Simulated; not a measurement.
# Simulated XPS, UPS and emission spectra of LaVSe2O, part 2 of 3

Wanted: projected DOS of LaVSe2O, weighted into photoemission and X-ray emission spectra, at several levels of theory.

DFT, PBEsol, plane-wave PAW, default files, scalar-relativistic.

So far: Starting point; Self-consistent run, DOS and bands.

## Step 2: Self-consistent run, DOS and bands (continued)

The intensity has structure finer than the step of the table below, so its rows give means over 1 eV, whole bins alone (the curve runs from -21.0 to 1.38 eV). Peaks (eV: height): Se K-beta valence -2.8: 100.0; Se K-beta valence, E along x -2.7: 99.3; Se K-beta valence, E along y -3.1: 102; Se K-beta valence, E along z -2.6: 100.0; Se L3-N1 -12.7: 99.9.

Shapes are the site's partial DOS without matrix elements, which overweights lines from ligand s bands. Intensity against emission energy less the core level's binding energy, zero at the Fermi level; means over each step; 7 of 10 lines; values in % of the unpolarised maximum:

```csv
emission energy less the core level's binding energy (eV),Se K-beta valence,"Se K-beta valence, E along x","Se K-beta valence, E along y","Se K-beta valence, E along z",Se L3-N1,V L-alpha,O K
-20,1.23,1.28,1.17,1.24,2.54,0.450,0.227
-19,1.47,1.55,1.39,1.47,3.50,0.541,0.332
-18,1.77,1.89,1.67,1.74,5.13,0.323,0.534
-17,2.20,2.38,2.07,2.15,8.37,0.325,1.41
-16,2.60,2.79,2.46,2.55,13.4,0.491,2.33
-15,2.79,2.92,2.67,2.76,22.4,0.569,1.37
-14,3.02,3.14,2.92,2.99,48.6,0.789,0.669
-13,3.47,3.61,3.37,3.42,91.4,1.85,0.562
-12,4.02,4.12,3.96,3.96,76.2,1.61,0.517
-11,4.80,4.76,4.82,4.80,33.3,0.639,0.553
-10,6.14,5.94,6.25,6.23,15.1,0.457,0.723
-9,8.47,8.05,8.68,8.68,8.37,0.511,1.08
-8,12.7,11.9,13.1,13.2,5.40,0.736,1.89
-7,21.2,19.4,21.8,22.2,4.01,1.44,4.61
-6,38.0,35.0,39.5,39.7,3.82,5.61,25.5
-5,62.7,59.0,66.5,62.6,4.34,17.5,76.1
-4,85.3,82.0,91.5,82.4,4.36,22.7,68.1
-3,98.4,97.2,101,97.0,3.72,30.7,32.2
-2,89.1,90.6,84.6,92.0,2.88,24.7,15.3
-1,60.5,65.4,54.2,61.3,2.05,36.1,4.32
0,34.5,38.5,30.3,33.8,1.38,62.1,3.77
```

Sums over each group's atoms; left-over states aren't shared out by site. Site centres, by row:

```csv
group,element,shell,occupied states,centre of occupied part (eV),centre up to the window's top (eV)
La1,La,6s,0.8418,-9.551,-7.992
La1,La,5p,11.13,-16.2,-16.2
La1,La,6p,0.7867,-7.891,-7.66
La1,La,5d,3.515,-6.066,-2.963
La1,La,4f,0.5977,-3.732,2.213
Se3,Se,4s,3.539,-12.22,-11.81
Se3,Se,4p,9.111,-3.029,-2.687
Se5,Se,4s,3.514,-12.73,-12.03
Se5,Se,4p,9.153,-3.473,-3.025
V7,V,4s,0.5022,-8.153,-7.171
V7,V,3d,3.767,-1.962,-0.06517
V8,V,4s,0.4583,-9.416,-7.932
V8,V,3d,3.583,-2.811,-0.3956
O9,O,2s,3.414,-18.11,-17.84
O9,O,2p,9.644,-4.609,-4.354
```

Recipe: projected DOS times atomic cross section and asymmetry factor (unpolarised light, 54.7° from the beam), occupied states only, Fermi edge at 300 K, a Lorentzian width of 0.1 eV growing by 0.08 eV per eV of binding energy, and a resolution of 0.15 eV. Curves are cut 10 eV under the photon energy, above any shell that the free atom's threshold puts out of reach, or at the lower edge of the window: 11.2 eV at 21.2 eV, 21.1 eV at 150 eV, 21.1 eV at 1486.7 eV, 21.1 eV at 2150 eV and 21.1 eV at 5414.7 eV. A star in tables and legends marks shells that hold the states left over by the projection (0.5 % of the filled ones), a stand-in for orbitals that the files don't project on. Matrix elements of the solid and inelastic losses aren't modelled, nor non-dipole terms, which matter above 3 keV.

Share of each shell in the spectrum's area (%), by photon energy:

```csv
shell,21.2 eV,150 eV,1486.7 eV,2150 eV,5414.7 eV
La 5p,0.0,8.2,37.7,41.7,49.5
La 5d,11.3,0.7,5.0,4.4,2.4
La 4f,0.2,7.7,1.2,0.6,0.1
Se 4s,0.0,6.3,16.7,18.4,23.8
Se 4p,42.5,8.7,27.9,26.1,19.0
V 3d,16.4,35.5,2.3,1.2,0.2
O 2s,0.0,11.1,6.9,5.7,3.5
O 2p,29.5,21.2,1.3,0.8,0.2
```

Cross sections used, in Mb an electron:

```csv
shell,21.2 eV,150 eV,1486.7 eV,2150 eV,5414.7 eV
La 5p,-,0.034,0.0016,7.8e-4,1.1e-4
La 5d,3.4,0.0094,6.5e-4,2.5e-4,1.6e-5
La 4f,0.28,0.58,8.8e-4,2.2e-4,4.8e-6
Se 4s,-,0.040,0.0011,5.4e-4,8.1e-5
Se 4p,2.0,0.021,6.9e-4,2.9e-4,2.4e-5
V 3d,2.0,0.22,1.4e-4,3.3e-5,7.1e-7
O 2s,-,0.15,9.4e-4,3.5e-4,2.4e-5
O 2p,2.7,0.098,6.3e-5,1.6e-5,4.6e-7
```

At this lattice the functional leaves a pressure of -3.6 GPa, which narrows the bands against the functional's own equilibrium. At the Fermi level the DOS is 10.87 states/eV a cell, and on the broadened curves V 3d holds 76 % of the total there.

## Step 3: With spin–orbit coupling

This step: DFT, PBEsol, plane-wave PAW, default files, with spin-orbit coupling.

Spin–orbit coupling splits and shifts levels of heavy atoms, so the bands are solved again with spinors.

Input file input.yaml:

```yaml
crystal:
  lattice:
    - [5.85595, -1.94285, 0.0]
    - [5.85595, 1.94285, 0.0]
    - [-0.0282260876, 0.0, 8.4362527806]
  atoms:
    - { symbol: La, position: [0.76968, 0.76968, 0.80207] }
    - { symbol: La, position: [0.23032, 0.23032, 0.19793] }
    - { symbol: Se, position: [0.35932, 0.35932, 0.53517] }
    - { symbol: Se, position: [0.64068, 0.64068, 0.46483] }
    - { symbol: Se, position: [0.04693, 0.04693, 0.80056] }
    - { symbol: Se, position: [0.95307, 0.95307, 0.19944] }
    - { symbol: V, position: [0.0, 0.0, 0.5], spin: 2.0, spin_axis: [0, 0, 1] }
    - { symbol: V, position: [0.5, 0.5, 0.0], spin: 2.0, spin_axis: [0, 0, 1] }
    - { symbol: O, position: [0.3371, 0.3371, 0.9418] }
    - { symbol: O, position: [0.6629, 0.6629, 0.0582] }
magnetization:
  noncollinear: true
  spin_orbit: true
kpoints:
  mp_grid: { grid: [6, 6, 4] }
  band_path:
    path:
      - [[0.0, 0.0, 0.0], [-0.277519, 0.277519, 0.0]]
      - [[-0.722481, -0.277519, 0.0], [-0.5, -0.5, 0.0], [0.0, 0.0, 0.0], [-0.5, -0.5, 0.5], [-0.722609, -0.277391, 0.5]]
      - [[-0.277391, 0.277391, 0.5], [0.0, 0.0, 0.5], [0.0, 0.0, 0.0]]
      - [[-0.5, 0.0, 0.5], [0.0, 0.0, 0.0], [-0.5, 0.0, 0.0]]
    npoints: 10
scf:
  occupations: { method: fermi_dirac, width: 0.02 }
  n_extra_bands: 48
hamiltonian:
  xc: pbesol
  pseudopotentials: { kind: paw_fr }
output:
  forces: true
  stress: true
  dos:
    projected: true
    de: 0.05
    e_range: [-30, 12]
    nscf_kmesh: { grid: [12, 12, 6] }
    method: { smearing: { sigma: 0.08, scheme: gaussian } }
  fatbands: true
```

The run is started by

```sh
$ dft run input.yaml --threads 4 --pin off --max-ram 8192MiB --backend cpu --events-out ev --progress --plain --runs-dir out
```

Numbers of over 12 decimals in the logs are rounded to 6 here.

Log:

```text
Warning: output.stress: scf.convergence.dr2_threshold = 1e-7 eV (the SCF's general default) is looser than the 1e-9 eV advised for a printed stress (1e-10 eV for each atom of the cell: 10). What an SCF threshold leaves in a stress goes as its square root, and in the free energy as the threshold itself, and one threshold admits the most on a small cell: [figures from the program's tests cut] Set scf.convergence.dr2_threshold to 1e-9 eV or tighter. The threshold is an SCF's pass mark: one that does not reach it within its budget of iterations ends unconverged, or closes short of it on a stop that the run arms, and scf.convergence.dr2_threshold's page says what that costs each kind of run
La: projections on atomic orbitals take those of the free atom [Kr 4d10] 4f0 5s2 5p6 5d1 6s2, of charge +0.00 (hamiltonian.pseudopotentials.projection_atoms); the dataset's partial waves leave at most 8.5e-6 of an orbital's norm unspanned inside its sphere
scf.n_extra_bands = 48 over 124 filled bands (N_el = 124.0): the run solves 172 bands
Engine: dft, aarch64-unknown-linux-gnu
Pseudopotentials: kind: paw_fr
Pseudopotential: La, paw_fr, valence charge 11, recommended cutoff 420 eV (normal), La.paw#standard-fr
Pseudopotential: Se, paw_fr, valence charge 16, recommended cutoff 420 eV (normal), Se.paw#standard-fr
Pseudopotential: V, paw_fr, valence charge 13, recommended cutoff 420 eV (normal), V.paw#standard-fr
Pseudopotential: O, paw_fr, valence charge 6, recommended cutoff 420 eV (normal), O.paw#standard-fr
Functional definition: PBEsol
  exchange = pbesol_x
  correlation = pbesol_c
Crystal: 10 atoms, lattice volume = 191.962 Å³
Basis set: ecut = 420 eV, 3781 PW (Γ), exchange–correlation on 90×90×120 points (8 copies of the dense FFT grid, shifted against one another)
Bands: 172, of which v1, the nominal top of the filled ones, is band 124 counted from 1 (123 counted from 0)
Symmetry: 2 space group operations + 2 with time reversal
Magnetic group: BNS 12.62 (UNI 69), of the structure as read, at distance tolerance 5.8e-5 Å
k-points: 47 of 144 (time reversal used)
Projection manifold: j_resolved (fully-relativistic pseudo-atomic orbitals)
Non-local potential: La, projectors of the file, l = 0: 3, l = 1: 4, l = 2: 4, l = 3: 6
Non-local potential: Se, projectors of the file, l = 0: 2, l = 1: 4, l = 2: 6, l = 3: 2
Non-local potential: V, projectors of the file, l = 0: 3, l = 1: 4, l = 2: 6, l = 3: 2
Non-local potential: O, projectors of the file, l = 0: 2, l = 1: 4, l = 2: 2
PAW form: soft (Blöchl's): semilocal exchange-correlation on the pseudo side does not see the compensation charge
PAW frozen core: La, regenerated for the run's functional, and the local potential with it (the file was generated under x = pbe(κ = 0.804, μ = 0.219515), c = pbe(β = 0.066725))
[...]
spin-set hold released at iteration 13 (site moments contracting): the magnetisation degrees of freedom join the quasi-Newton model from the next iteration; the mixer history was flushed
[...]
SCF iter  34: F=-40936.901705 eV  HF=-40936.901750 eV  |F-HF|=4.40e-5  |Δ(HF+E_count)|=   3.61e-6  Δρ=1.09e-4  dr2=4.73e-5  dr2_m=5.22e-6  ethr=1.26e-9  |M|=4.05e0 ∫|m|=4.63e0 μB  |m|>n=0.0e0 m-floor=0.0e0 τ_xc=3.7e-3 mc-row=0.0e0  β_m=1.00  ⟨swp⟩=4.9  Hψ=23898  notcnv=0  defer=1826  recentre
SCF iter  35: F=-40936.901738 eV  HF=-40936.901751 eV  |F-HF|=1.28e-5  |Δ(HF+E_count)|=   1.03e-6  Δρ=7.08e-5  dr2=1.38e-5  dr2_m=1.71e-6  ethr=1.26e-9  |M|=4.05e0 ∫|m|=4.63e0 μB  |m|>n=0.0e0 m-floor=0.0e0 τ_xc=3.8e-3 mc-row=0.0e0  β_m=1.00  ⟨swp⟩=4.6  Hψ=19612  notcnv=0  defer=1826  recentre
SCF iter  36: F=-40936.901681 eV  HF=-40936.901753 eV  |F-HF|=7.28e-5  |Δ(HF+E_count)|=   2.88e-6  Δρ=1.41e-4  dr2=7.70e-5  dr2_m=7.28e-6  ethr=1.26e-9  |M|=4.05e0 ∫|m|=4.63e0 μB  |m|>n=0.0e0 m-floor=0.0e0 τ_xc=3.8e-3 mc-row=0.0e0  β_m=0.21  ⟨swp⟩=3.0  Hψ=12609  notcnv=0  defer=1826  recentre
SCF iter  37: F=-40936.901742 eV  HF=-40936.901749 eV  |F-HF|=6.84e-6  |Δ(HF+E_count)|=   4.85e-6  Δρ=4.76e-5  dr2=7.66e-6  dr2_m=1.72e-6  ethr=1.26e-9  |M|=4.05e0 ∫|m|=4.63e0 μB  |m|>n=0.0e0 m-floor=0.0e0 τ_xc=3.8e-3 mc-row=0.0e0  β_m=0.15  ⟨swp⟩=4.3  Hψ=14644  notcnv=0  defer=1826
SCF iter  38: F=-40936.901749 eV  HF=-40936.901751 eV  |F-HF|=1.03e-6  |Δ(HF+E_count)|=   1.95e-6  Δρ=3.96e-5  dr2=1.40e-6  dr2_m=8.45e-7  ethr=1.26e-9  |M|=4.05e0 ∫|m|=4.63e0 μB  |m|>n=0.0e0 m-floor=0.0e0 τ_xc=3.8e-3 mc-row=0.0e0  β_m=0.07  ⟨swp⟩=3.3  Hψ=15425  notcnv=0  defer=1826
SCF iter  39: F=-40936.901752 eV  HF=-40936.901752 eV  |F-HF|=1.33e-7  |Δ(HF+E_count)|=   1.42e-6  Δρ=3.33e-5  dr2=7.12e-8  dr2_m=5.11e-7  ethr=8.06e-11  |M|=4.05e0 ∫|m|=4.63e0 μB  |m|>n=0.0e0 m-floor=0.0e0 τ_xc=3.8e-3 mc-row=0.0e0  β_m=0.14  ⟨swp⟩=10.2  Hψ=55396  notcnv=0
SCF iter  40: F=-40936.901755 eV  HF=-40936.901755 eV  |F-HF|=5.20e-8  |Δ(HF+E_count)|=   3.12e-6  Δρ=1.68e-5  dr2=2.38e-8  dr2_m=1.41e-7  ethr=5.74e-11  |M|=4.05e0 ∫|m|=4.63e0 μB  |m|>n=0.0e0 m-floor=0.0e0 τ_xc=3.8e-3 mc-row=0.0e0  β_m=0.47  ⟨swp⟩=7.4  Hψ=39963  notcnv=0
SCF iter  41: F=-40936.901756 eV  HF=-40936.901756 eV  |F-HF|=5.55e-7  |Δ(HF+E_count)|=   1.04e-6  Δρ=1.28e-5  dr2=6.52e-7  dr2_m=7.20e-8  ethr=1.92e-11  |M|=4.05e0 ∫|m|=4.63e0 μB  |m|>n=0.0e0 m-floor=0.0e0 τ_xc=3.8e-3 mc-row=0.0e0  β_m=0.71  ⟨swp⟩=7.0  Hψ=33757  notcnv=0
SCF iter  42: F=-40936.901756 eV  HF=-40936.901756 eV  |F-HF|=1.16e-7  |Δ(HF+E_count)|=   8.68e-8  Δρ=6.22e-6  dr2=1.37e-7  dr2_m=1.60e-8  ethr=1.92e-11  |M|=4.05e0 ∫|m|=4.63e0 μB  |m|>n=0.0e0 m-floor=0.0e0 τ_xc=3.8e-3 mc-row=0.0e0  β_m=0.86  ⟨swp⟩=4.0  Hψ=18520  notcnv=0
SCF iter  43: F=-40936.901756 eV  HF=-40936.901756 eV  |F-HF|=5.14e-9  |Δ(HF+E_count)|=   1.60e-8  Δρ=2.10e-6  dr2=6.87e-9  dr2_m=7.93e-10  ethr=1.92e-11  |M|=4.05e0 ∫|m|=4.63e0 μB  |m|>n=0.0e0 m-floor=0.0e0 τ_xc=3.8e-3 mc-row=0.0e0  ⟨swp⟩=6.9  Hψ=36791  notcnv=0
at 4 of the mixer's solves, the last at iteration 27, it left a direction of its history that read negative out of its fit and stepped the other way along it
SCF 1 converged in 43 iterations: F = -40936.901756 eV  dr2 = 6.87e-9
[...]
NSCF: frozen V_eff on 94 k-points
```

It took 17 min on 4 threads of Arm Neoverse V2, shared host; peak memory 4.5 GiB.

The run was cut off at the time limit after its SCF cycle had converged; no result of it is taken.

## Step 4: Antiparallel moments

This step: DFT, PBEsol+U, plane-wave PAW, default files, scalar-relativistic.

The spectrum can hang on the magnetic order, so an antiparallel start is tried.

Changes to input.yaml since step 3:

```diff
@@ -12,4 +12,4 @@
     - { symbol: Se, position: [0.95307, 0.95307, 0.19944] }
-    - { symbol: V, position: [0.0, 0.0, 0.5], spin: 2.0, spin_axis: [0, 0, 1] }
-    - { symbol: V, position: [0.5, 0.5, 0.0], spin: 2.0, spin_axis: [0, 0, 1] }
+    - { symbol: V, position: [0.0, 0.0, 0.5], spin: 2.0 }
+    - { symbol: V, position: [0.5, 0.5, 0.0], spin: -2.0 }
     - { symbol: O, position: [0.3371, 0.3371, 0.9418] }
@@ -17,4 +17,3 @@
 magnetization:
-  noncollinear: true
-  spin_orbit: true
+  spin_polarized: true
 kpoints:
@@ -30,6 +29,7 @@
   occupations: { method: fermi_dirac, width: 0.02 }
-  n_extra_bands: 48
+  n_extra_bands: 24
 hamiltonian:
   xc: pbesol
-  pseudopotentials: { kind: paw_fr }
+  pseudopotentials: { kind: paw }
+  hubbard: [{ species: V, l: d, u_eff: 3.25 }, { species: La, l: f, u_eff: 6 }]
 output:
@@ -42,3 +42,2 @@
     nscf_kmesh: { grid: [12, 12, 6] }
-    method: { smearing: { sigma: 0.08, scheme: gaussian } }
   fatbands: true
```

Log:

```text
La: projections on atomic orbitals take those of the free atom [Kr 4d10] 4f0 5s2 5p6 5d1 6s2, of charge +0.00 (hamiltonian.pseudopotentials.projection_atoms); the dataset's partial waves leave at most 1.9e-5 of an orbital's norm unspanned inside its sphere
Se: projections on atomic orbitals take those of the free atom [Ar] 3d10 4s2 4p4, of charge +0.00 (hamiltonian.pseudopotentials.projection_atoms); the dataset's partial waves leave at most 2.3e-6 of an orbital's norm unspanned inside its sphere
V: projections on atomic orbitals take those of the free atom [Ne] 3s2 3p6 3d3 4s2, of charge +0.00 (hamiltonian.pseudopotentials.projection_atoms); the dataset's partial waves leave at most 5.8e-7 of an orbital's norm unspanned inside its sphere
O: projections on atomic orbitals take those of the free atom [He] 2s2 2p4, of charge +0.00 (hamiltonian.pseudopotentials.projection_atoms); the dataset's partial waves leave at most 1.9e-8 of an orbital's norm unspanned inside its sphere
scf.n_extra_bands = 24 over 62 filled bands (N_el = 124.0): the run solves 86 bands
Engine: dft, aarch64-unknown-linux-gnu
Pseudopotentials: kind: paw
Pseudopotential: La, paw, valence charge 11, recommended cutoff 420 eV (normal), La.paw
Pseudopotential: Se, paw, valence charge 16, recommended cutoff 420 eV (normal), Se.paw
Pseudopotential: V, paw, valence charge 13, recommended cutoff 420 eV (normal), V.paw
Pseudopotential: O, paw, valence charge 6, recommended cutoff 420 eV (normal), O.paw
Functional definition: PBEsol
  exchange = pbesol_x
  correlation = pbesol_c
Crystal: 10 atoms, lattice volume = 191.962 Å³
Basis set: ecut = 420 eV, 3781 PW (Γ), exchange–correlation on 90×90×120 points (8 copies of the dense FFT grid, shifted against one another)
Bands: 86, of which v1, the nominal top of the filled ones, is band 62 counted from 1 (61 counted from 0)
Symmetry: 4 space group operations
Space group: C2/m (ITA 12), of the structure as read, at distance tolerance 5.8e-5 Å
Magnetic group: BNS 12.58 (UNI 65), of the structure as read, at distance tolerance 5.8e-5 Å
k-points: 47 of 144
Non-local potential: La, projectors of the file, l = 0: 3, l = 1: 2, l = 2: 2, l = 3: 3
Non-local potential: Se, projectors of the file, l = 0: 2, l = 1: 2, l = 2: 3, l = 3: 1
Non-local potential: V, projectors of the file, l = 0: 3, l = 1: 2, l = 2: 3, l = 3: 1
Non-local potential: O, projectors of the file, l = 0: 2, l = 1: 2, l = 2: 1
PAW form: soft (Blöchl's): semilocal exchange-correlation on the pseudo side does not see the compensation charge
[...]
Spin contamination: 2.1116 ħ² per cell (⟨S²⟩ above its minimum at these occupations)
Per-site moments (μB) at R_I (Å): [(-0.000354186, 0.991847), (-0.000354186, 0.991847), (-0.061719, 1.058178), (-0.061719, 1.058178), (0.014260, 1.069491), (0.014260, 1.069491), (1.898455, 1.058178), (-1.533181, 0.811983), (0.00823877, 0.811983), (0.00823877, 0.811983)]
Free energy (F): -40920.213030 eV
Harris-Foulkes:  -40920.213030 eV  (|F-HF|=1.62e-9)
Internal energy: -40920.213026 eV  (E = F + TS)
E sigma→0 (E₀):  -40920.213028 eV
Entropy (-TS):   -0.000004 eV (-0.000 meV/atom)
Fermi energy:    12.171513 eV
--- Per-component energies (eV) ---
  E_band       = -1782.221434
  E_kinetic    = 1881.506186
  E_local      = -13071.105712  (includes V_loc(G=0)·N_el)
  E_nonlocal   = -2169.971343
  E_hartree    = 6254.601462
  E_xc         = -1098.500039
  E_vxc        = -1208.420118  (∫ρ·V_xc dr)
  E_hubbard    = 4.534696  (on-site DFT+U / exact-exchange correction)
  E_vhub       = -3.126642  (the Hubbard potential's part of the band-sum identity)
  E_paw        = -20603.889916  (= ΣΔE_a)
  E_vpaw       = 279.689902  (= ΣTr[D̂ρ^β])
  E_aug_tail   = 0.002960  (compensation charges beyond the density's cutoff)
  E_ewald      = -12122.134074
  E_core_change = 4.742755  (= ΣΔE_core)
  E_smearing   = -0.000004  (= −TS)
  E_closure    = 0.000000  (closes the sum)
  Σ components = -40920.213030   (vs F -40920.213030, Δ=0.00e0)
--- Forces (eV/Å), atoms counted from 1 ---
  atom   1  La     0.00874681     0.00029358     0.08060117
  atom   2  La    -0.00874681    -0.00029358    -0.08060117
  atom   3  Se    -0.12073694    -0.00003538    -0.06547869
  atom   4  Se     0.12073694     0.00003538     0.06547869
  atom   5  Se     0.02627117     0.00086896     0.05653458
  atom   6  Se    -0.02627117    -0.00086896    -0.05653458
  atom   7  V      0.00000000     0.00000000     0.00000000
  atom   8  V      0.00000000     0.00000000     0.00000000
  atom   9  O     -0.06961064    -0.00028354     0.02831672
  atom  10  O      0.06961064     0.00028354    -0.02831672
  max |Σ_I F_I| component: 0.00e0 eV/Å
--- Stress (GPa, compression-positive) ---
        0.310605       0.003715      -0.078472
        0.003719       0.693060      -0.005990
       -0.078466      -0.006010      -0.185491
  P = ⅓ Tr σ = 0.2727 GPa (2.727 kbar)
--- Band table (eV; the first three rows and the last of 152) ---
  k-point 0 ↑: bands = [... 58 lower, 10.3547, 11.0135, 11.1087, 11.9454, 12.4931, 13.0132, 13.0368, 13.3822, ... 20 higher]
  k-point 1 ↑: bands = [... 58 lower, 10.3715, 10.5348, 11.0032, 11.9849, 12.5139, 13.0272, 13.1287, 13.4400, ... 20 higher]
  k-point 2 ↑: bands = [... 58 lower, 10.5372, 10.6374, 10.7666, 12.0344, 12.5345, 13.0175, 13.1548, 13.5477, ... 20 higher]
  k-point 75 ↓: bands = [... 58 lower, 9.9309, 10.1277, 10.4775, 10.5450, 12.6708, 12.9526, 13.4938, 13.8822, ... 20 higher]
Occupation matrices written to <dir>
Error: SIGTERM received: cancelled by the caller ahead of an NSCF pass, in an analysis behind the self-consistent cycle: that cycle's result was reported, and what else the deck asks for behind it is given out only as far as it was finished by then, or is formed of that: a resume of the run directory makes the rest
Name the folder of runs with --runs-dir
[key lines of the parts left out:]
SCF converged after 2 iterations
Magnetization: 0.0000 μB (62.0000 up, 62.0000 down)
```

Wall time 17 min (4 threads); peak memory 6.6 GiB.

The run was cut off at the time limit after its SCF cycle had converged; no result of it is taken.

The program's message: “Error: SIGTERM received: cancelled by the caller ahead of an NSCF pass, in an analysis behind the self-consistent cycle: that cycle's result was reported, and what else the deck asks for behind it is …”

[end of part 2 of 3]

[Logs are printed without paths, hosts, clocks, repeated set-up lines and the standing remarks that a program may print on its own settings, such as how far it seeks lower states.]

[Hosts, paths, dates, database ids (printed as entryN), source tags and the programs' standing remarks are cut or masked in the printed files.]

[Maps of the electrostatic potential energy from the program leave out the sawtooth potential of an applied field or a dipole correction, so their vacuum need not be flat; work functions include it.]

[Peak lists hold at most the 14 tallest peaks of each spectrum; further lines can be left out.]
